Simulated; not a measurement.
# Simulated STM of Cu(110)-(1x2) missing row, part 2 of 2

What would an STM show on Cu(110)-(1x2) missing row at several biases?

Plane-wave DFT, PBE-D3(BJ), built-in PAW (the session's first sound run).

So far, work function, upper face (eV): step 2 (relaxation) 4.55; step 3 (band densities for the images) 4.55.

### Step 4. Another functional: hamiltonian.xc = "lda"

This step: plane-wave DFT, LDA, built-in PAW; Tersoff-Hamann images, but for the change named below.

The geometry is kept and the functional is LDA; other changes against the main runs: but for the change named below files and no dispersion term, which doesn't act on the electrons.

input.yaml

```yaml
crystal:
  lattice:
    - [7.22, 0.0, 0.0]
    - [0.0, 2.5526554801, 0.0]
    - [0.0, 0.0, 22.1053109602]
  atoms:
    - { symbol: Cu, position: [0.0, 0.0, 0.384522978] }
    - { symbol: Cu, position: [0.5, 0.0, 0.384522978] }
    - { symbol: Cu, position: [0.25, 0.5, 0.442261489] }
    - { symbol: Cu, position: [0.75, 0.5, 0.442261489] }
    - { symbol: Cu, position: [0.0, 0.0, 0.4977827025] }
    - { symbol: Cu, position: [0.5, 0.0, 0.5009492334] }
    - { symbol: Cu, position: [0.2544770604, 0.5, 0.5562402429] }
    - { symbol: Cu, position: [0.7455229396, 0.5, 0.5562402429] }
    - { symbol: Cu, position: [0.0, 0.0, 0.6072900801] }
kpoints:
  mp_grid: { grid: [8, 24, 1] }
hamiltonian:
  xc: lda
scf:
  occupations: { method: fermi_dirac, width: 0.05 }
  convergence: { dr2_threshold: 1.0e-09 }
  n_extra_bands: 20
efield:
  axis: 3
  dipole_correction: true
  ramp_position: 0.97
  ramp_width: 0.06
output:
  band_densities: [{ e_range: [-1.0, 0] }, { e_range: [0, 1.0] }]
  write_potential: true
  write_density: true
  volumetric_format: npy
```

Started as:

```sh
dft run input.yaml --threads 4 --pin off --max-ram 6144MiB --backend cpu --events-out ev --progress --plain --runs-dir out
```

It took 53 s on 4 threads of Intel Xeon 6975P-C (Granite Rapids), shared host; peak memory 3.1 GiB; 3.5 min of CPU time.

This step gave:

```
energy at zero smearing        : -58996.2213 eV
work function, upper face      : 4.907 eV
work function, lower face      : 4.756 eV
dipole along the normal        : -0.01547 e·Å
decay constant at -1 V         : 1.252 Å⁻¹
decay constant at +1 V         : 1.150 Å⁻¹
step between the vacuum levels : 0.1519 eV
```

Tip height over the top atom over a1 and a2. Constant current at the density 3.373e-05 e/Å^3, sample bias -1 V.

Ten even steps from '_' (2.83 Å) to '@' (3.79 Å):
```
@@@@@@@@%%##**++==::..________..::==++**##%%@@@@@@
@@@@@@@@%%##**++==::..________..::==++**##%%@@@@@@
@@@@@@@@%%##**++==::..________..::==++**##%%@@@@@@
@@@@@@@@%%##**++==::..________..::==++**##%%@@@@@@
@@@@@@@@%%##**++==::..________..::==++**##%%@@@@@@
@@@@@@@@%%##**++==::..________..::==++**##%%@@@@@@
@@@@@@@@%%##**++==::..________..::==++**##%%@@@@@@
@@@@@@@@%%##**++==::..________..::==++**##%%@@@@@@
@@@@@@@@%%##**++--::..________..::--++**##%%@@@@@@
@@@@@@@@%%##**++==::..________..::==++**##%%@@@@@@
@@@@@@@@%%##**++==::..________..::==++**##%%@@@@@@
@@@@@@@@%%##**++==::..________..::==++**##%%@@@@@@
@@@@@@@@%%##**++==::..________..::==++**##%%@@@@@@
@@@@@@@@%%##**++==::..________..::==++**##%%@@@@@@
@@@@@@@@%%##**++==::..________..::==++**##%%@@@@@@
@@@@@@@@%%##**++==::..________..::==++**##%%@@@@@@
@@@@@@@@%%##**++==::..________..::==++**##%%@@@@@@
@@@@@@@@%%##**++==::..________..::==++**##%%@@@@@@
```
Columns: a1 from 0 to 0.96; rows upwards: a2 from 0 to 0.944.

Tip height over the top atom over a1 and a2. Constant current at the density 3.537e-05 e/Å^3, sample bias +1 V.

Ten even steps from '_' (2.81 Å) to '@' (3.77 Å):
```
@@@@@@@@%%####**==--::________::--==**####%%@@@@@@
@@@@@@@@%%####**==--::________::--==**####%%@@@@@@
@@@@@@@@%%####**==--::________::--==**####%%@@@@@@
@@@@@@@@%%####**==--::________::--==**####%%@@@@@@
@@@@@@@@%%####++==--::________::--==++####%%@@@@@@
@@@@@@@@%%####++==--::________::--==++####%%@@@@@@
@@@@@@@@%%####++==--::________::--==++####%%@@@@@@
@@@@@@@@%%####++==--::________::--==++####%%@@@@@@
@@@@@@@@%%####++==--::________::--==++####%%@@@@@@
@@@@@@@@%%####++==--::________::--==++####%%@@@@@@
@@@@@@@@%%####++==--::________::--==++####%%@@@@@@
@@@@@@@@%%####++==--::________::--==++####%%@@@@@@
@@@@@@@@%%####++==--::________::--==++####%%@@@@@@
@@@@@@@@%%####**==--::________::--==**####%%@@@@@@
@@@@@@@@%%####**==--::________::--==**####%%@@@@@@
@@@@@@@@%%####**==--::________::--==**####%%@@@@@@
@@@@@@@@%%####**==--::________::--==**####%%@@@@@@
@@@@@@@@%%####**==--::________::--==**####%%@@@@@@
```
Columns: a1 from 0 to 0.96; rows upwards: a2 from 0 to 0.944.

The work function comes to 4.91 eV, +0.35 eV from the first level.

### Step 5. Another functional: hamiltonian.xc = "rpbe"

This step: plane-wave DFT, RPBE, built-in PAW; Tersoff-Hamann images, but for the change named below.

The geometry is kept and the functional is RPBE; other changes against the main runs: but for the change named below files and no dispersion term, which doesn't act on the electrons.

Edit input.yaml of step 4 so:

```diff
@@ -18,3 +18,3 @@
 hamiltonian:
-  xc: lda
+  xc: rpbe
 scf:
```

Run time: 51 s. Hardware: 4 threads; peak memory 3.1 GiB.

This step gave:

```yaml
energy_at_zero_smearing: -59670.0844 eV
work_function_upper_face: 4.385 eV
work_function_lower_face: 4.223 eV
dipole_along_the_normal: -0.01650 e·Å
decay_constant_at_minus_1_v: 1.177 Å⁻¹
decay_constant_at_plus_1_v: 1.061 Å⁻¹
step_between_the_vacuum_levels: 0.1621 eV
```

Tip height over the top atom over a1 and a2. Constant current at the density 4.686e-05 e/Å^3, sample bias -1 V.

Values in Å, 12 rows by 16 columns, each cell a mean:
```
3.79 3.76 3.68 3.56 3.40 3.20 3.02 2.87 2.83 2.92 3.08 3.28 3.46 3.61 3.72 3.77
3.79 3.76 3.68 3.56 3.40 3.20 3.02 2.87 2.83 2.92 3.08 3.28 3.46 3.61 3.72 3.77
3.79 3.76 3.68 3.56 3.40 3.20 3.02 2.87 2.83 2.92 3.08 3.28 3.46 3.60 3.71 3.77
3.79 3.76 3.68 3.56 3.40 3.20 3.02 2.87 2.83 2.92 3.08 3.28 3.46 3.60 3.71 3.77
3.78 3.75 3.67 3.55 3.39 3.20 3.02 2.87 2.83 2.92 3.08 3.28 3.46 3.60 3.71 3.77
3.78 3.75 3.67 3.55 3.39 3.20 3.02 2.87 2.83 2.92 3.08 3.28 3.45 3.60 3.71 3.77
3.78 3.75 3.67 3.55 3.39 3.20 3.02 2.87 2.83 2.92 3.08 3.28 3.46 3.60 3.71 3.77
3.79 3.75 3.67 3.55 3.39 3.20 3.02 2.87 2.83 2.92 3.08 3.28 3.46 3.60 3.71 3.77
3.79 3.76 3.68 3.56 3.40 3.20 3.02 2.87 2.83 2.92 3.08 3.28 3.46 3.60 3.71 3.77
3.79 3.76 3.68 3.56 3.40 3.20 3.02 2.87 2.83 2.92 3.08 3.28 3.46 3.60 3.72 3.77
3.79 3.76 3.68 3.56 3.40 3.20 3.02 2.87 2.83 2.92 3.08 3.28 3.46 3.61 3.72 3.77
3.79 3.76 3.68 3.56 3.40 3.20 3.02 2.87 2.83 2.92 3.08 3.28 3.46 3.61 3.72 3.77
```
Columns: a1 from 0 to 0.96; rows upwards: a2 from 0 to 0.944.

Tip height over the top atom over a1 and a2. Constant current at the density 5.154e-05 e/Å^3, sample bias +1 V.

Ten even steps from '0' (2.79 Å) to '9' (3.78 Å):
```
9999887643200002346788999
9999887643200002346788999
9999887643200002346788999
9999887643200002346788999
9999887643200002346788999
9999887643200002346788999
9999877643200002346778999
9999877643200002346778999
9999877643200002346778999
9999877643200002346778999
9999877643200002346778999
9999887643200002346788999
9999887643200002346788999
9999887643200002346788999
9999887643200002346788999
9999887643200002346788999
9999887643200002346788999
9999887643200002346788999
```
Columns: a1 from 0 to 0.96; rows upwards: a2 from 0 to 0.944.

The work function comes to 4.38 eV, -0.17 eV from the first level.

### Step 6. Varying the input

This step: plane-wave DFT, PBE-D3(BJ), built-in PAW; Tersoff-Hamann images.

A run with a changed input: it repeats the earlier run that gave the images with kpoints.mp_grid.grid from [8, 24, 1] to [2, 6, 1]; its output block differs too.

Edit input.yaml of step 5 so:

```diff
@@ -16,5 +16,6 @@
 kpoints:
-  mp_grid: { grid: [8, 24, 1] }
+  mp_grid: { grid: [2, 6, 1] }
 hamiltonian:
-  xc: rpbe
+  xc: pbe
+  dispersion: d3bj
 scf:
```

Run time: 6.7 s. Hardware: 4 threads; peak memory 1.2 GiB; 24 s of CPU time.

| quantity | this run | earlier run | difference |
| --- | --- | --- | --- |
| work function, upper face (eV) | 4.488 | 4.554 | -0.065 |
| work function, lower face (eV) | 4.322 | 4.400 | -0.078 |
| dipole along the normal (e·Å) | -0.01691 | -0.01565 | -0.0013 |
| decay constant at -1 V (Å⁻¹) | 1.211 | 1.203 | 0.0076 |
| corrugation at -1 V, setpoint from 3.5 Å (Å) | 1.069 | 0.9770 | 0.092 |
| decay constant at +1 V (Å⁻¹) | 1.019 | 1.093 | -0.075 |
| corrugation at +1 V, setpoint from 3.5 Å (Å) | 0.9535 | 1.003 | -0.049 |

What moves beyond 0.01 in its unit (for the dipole 0.5 % and 5e-5 e·Å, for corrugations under 0.1 Å a tenth of their size): dipole along the normal (-0.00126 e·Å), corrugation at -1 V, setpoint from 3.5 Å (+0.092 Å), work function, lower face (-0.0779 eV), decay constant at +1 V (-0.0746 Å⁻¹) and work function, upper face (-0.0655 eV), among others.

The change shows in the results, which are not taken further.

### Step 7. A changed input

This step: plane-wave DFT, PBE-D3(BJ), built-in PAW; Tersoff-Hamann images, but for the change named below.

Another changed input: it repeats the earlier run that gave the images with scf.occupations.method from fermi_dirac to methfessel_paxton, scf.initial_density.chi_scale to 0.1 and hamiltonian.xc from pbe to rpbe; its output block differs too.

Edit input.yaml of step 6 so:

```diff
@@ -16,10 +16,11 @@
 kpoints:
-  mp_grid: { grid: [2, 6, 1] }
+  mp_grid: { grid: [8, 24, 1] }
 hamiltonian:
-  xc: pbe
+  xc: rpbe
   dispersion: d3bj
 scf:
-  occupations: { method: fermi_dirac, width: 0.05 }
+  occupations: { method: methfessel_paxton, width: 0.05 }
   convergence: { dr2_threshold: 1.0e-09 }
   n_extra_bands: 20
+  initial_density: { chi_scale: 0.1 }
 efield:
```

The job ended after 62 s (4 threads; peak memory 3.1 GiB; 4.1 min of CPU time).

This step gave:

```
energy at zero smearing        : -59689.1704 eV
work function, upper face      : 4.392 eV
work function, lower face      : 4.228 eV
dipole along the normal        : -0.01670 e·Å
decay constant at -1 V         : 1.178 Å⁻¹
decay constant at +1 V         : 1.062 Å⁻¹
step between the vacuum levels : 0.1640 eV
```

Tip height over the top atom over a1 and a2. Constant current at the density 4.664e-05 e/Å^3, sample bias -1 V.

Ten even steps from '_' (2.83 Å) to '@' (3.79 Å):
```
@@@@@@@@%%##**++==::..________..::==++**##%%@@@@@@
@@@@@@@@%%##**++==::..________..::==++**##%%@@@@@@
@@@@@@@@%%##**++==::..________..::==++**##%%@@@@@@
@@@@@@@@%%##**++==::..________..::==++**##%%@@@@@@
@@@@@@@@%%##**++==::..________..::==++**##%%@@@@@@
@@@@@@@@%%##**++==::..________..::==++**##%%@@@@@@
@@@@@@@@%%##**++==::..________..::==++**##%%@@@@@@
@@@@@@@@%%##**++==::..________..::==++**##%%@@@@@@
@@@@@@@@%%##**++==::..________..::==++**##%%@@@@@@
@@@@@@@@%%##**++==::..________..::==++**##%%@@@@@@
@@@@@@@@%%##**++==::..________..::==++**##%%@@@@@@
@@@@@@@@%%##**++==::..________..::==++**##%%@@@@@@
@@@@@@@@%%##**++==::..________..::==++**##%%@@@@@@
@@@@@@@@%%##**++==::..________..::==++**##%%@@@@@@
@@@@@@@@%%##**++==::..________..::==++**##%%@@@@@@
@@@@@@@@%%##**++==::..________..::==++**##%%@@@@@@
@@@@@@@@%%##**++==::..________..::==++**##%%@@@@@@
@@@@@@@@%%##**++==::..________..::==++**##%%@@@@@@
```
Columns: a1 from 0 to 0.96; rows upwards: a2 from 0 to 0.944.

Tip height over the top atom over a1 and a2. Constant current at the density 5.132e-05 e/Å^3, sample bias +1 V.

Values in Å, 12 rows by 16 columns, each cell a mean:
```
3.78 3.76 3.69 3.59 3.44 3.25 3.05 2.84 2.79 2.92 3.12 3.33 3.50 3.63 3.72 3.77
3.78 3.75 3.69 3.59 3.44 3.25 3.05 2.85 2.79 2.92 3.12 3.33 3.50 3.63 3.72 3.77
3.78 3.75 3.69 3.59 3.44 3.25 3.05 2.85 2.79 2.92 3.12 3.33 3.50 3.63 3.72 3.77
3.78 3.75 3.69 3.58 3.44 3.25 3.05 2.85 2.79 2.92 3.11 3.33 3.50 3.62 3.72 3.76
3.78 3.75 3.68 3.58 3.44 3.25 3.05 2.85 2.79 2.92 3.11 3.33 3.50 3.62 3.72 3.76
3.78 3.75 3.68 3.58 3.44 3.25 3.05 2.85 2.79 2.92 3.11 3.32 3.49 3.62 3.72 3.76
3.78 3.75 3.68 3.58 3.44 3.25 3.05 2.85 2.79 2.92 3.11 3.33 3.50 3.62 3.72 3.76
3.78 3.75 3.69 3.58 3.44 3.25 3.05 2.85 2.79 2.92 3.11 3.33 3.50 3.62 3.72 3.76
3.78 3.75 3.69 3.59 3.44 3.25 3.05 2.85 2.79 2.92 3.11 3.33 3.50 3.63 3.72 3.77
3.78 3.75 3.69 3.59 3.44 3.25 3.05 2.85 2.79 2.92 3.12 3.33 3.50 3.63 3.72 3.77
3.78 3.76 3.69 3.59 3.44 3.25 3.05 2.84 2.79 2.92 3.12 3.33 3.50 3.63 3.72 3.77
3.78 3.76 3.69 3.59 3.44 3.25 3.05 2.84 2.79 2.92 3.12 3.33 3.50 3.63 3.72 3.77
```
Columns: a1 from 0 to 0.96; rows upwards: a2 from 0 to 0.944.

| quantity | this run | earlier run | difference |
| --- | --- | --- | --- |
| work function, upper face (eV) | 4.392 | 4.554 | -0.16 |
| work function, lower face (eV) | 4.228 | 4.400 | -0.17 |
| dipole along the normal (e·Å) | -0.01670 | -0.01565 | -0.0011 |
| decay constant at -1 V (Å⁻¹) | 1.178 | 1.203 | -0.026 |
| corrugation at -1 V, setpoint from 3.5 Å (Å) | 0.9755 | 0.9770 | -0.0015 |
| decay constant at +1 V (Å⁻¹) | 1.062 | 1.093 | -0.031 |
| corrugation at +1 V, setpoint from 3.5 Å (Å) | 1.008 | 1.003 | 0.0052 |

What moves beyond 0.01 in its unit (for the dipole 0.5 % and 5e-5 e·Å, for corrugations under 0.1 Å a tenth of their size): work function, lower face (-0.172 eV), work function, upper face (-0.161 eV), dipole along the normal (-0.00105 e·Å), decay constant at +1 V (-0.0313 Å⁻¹) and decay constant at -1 V (-0.0255 Å⁻¹).

### Step 8. What came out

| Quantity | Value |
| --- | --- |
| work function | 4.55 eV |
| filled states, sample bias -0.3 V, setpoint the mean density at 3.5 Å | corrugation 0.76 Å, highest over Cu |
| filled states, sample bias -1 V, setpoint the mean density at 3.5 Å | corrugation 0.98 Å, highest over Cu |
| filled states, sample bias -2 V, setpoint the mean density at 3.5 Å | corrugation 1.0 Å, highest over Cu |
| empty states, sample bias +0.3 V, setpoint the mean density at 3.5 Å | corrugation 0.74 Å, highest over Cu |
| empty states, sample bias +1 V, setpoint the mean density at 3.5 Å | corrugation 1.0 Å, highest over Cu |
| empty states, sample bias +2 V, setpoint the mean density at 3.5 Å | corrugation 1.4 Å, highest over Cu |

What this shows: The bright spots lie over Cu in the filled states and over Cu in the empty states, with corrugations from 0.74 to 1.4 Å. Between 3 and 5 Å the density falls as exp(−2κz) with κ from 0.97 to 1.24 Å⁻¹, so the current drops by a factor of 6.9 to 12 per ångström. The Tersoff-Hamann model takes an s-wave tip and leaves out forces between tip and sample. The in-plane cell was held at the value typed in, not relaxed.

[Logs are printed without paths, hosts, clocks, repeated set-up lines and the standing remarks that a program may print on its own settings, such as how far it seeks lower states.]

[Hosts, paths, dates, database ids (printed as entryN), source tags and the programs' standing remarks are cut or masked in the printed files.]
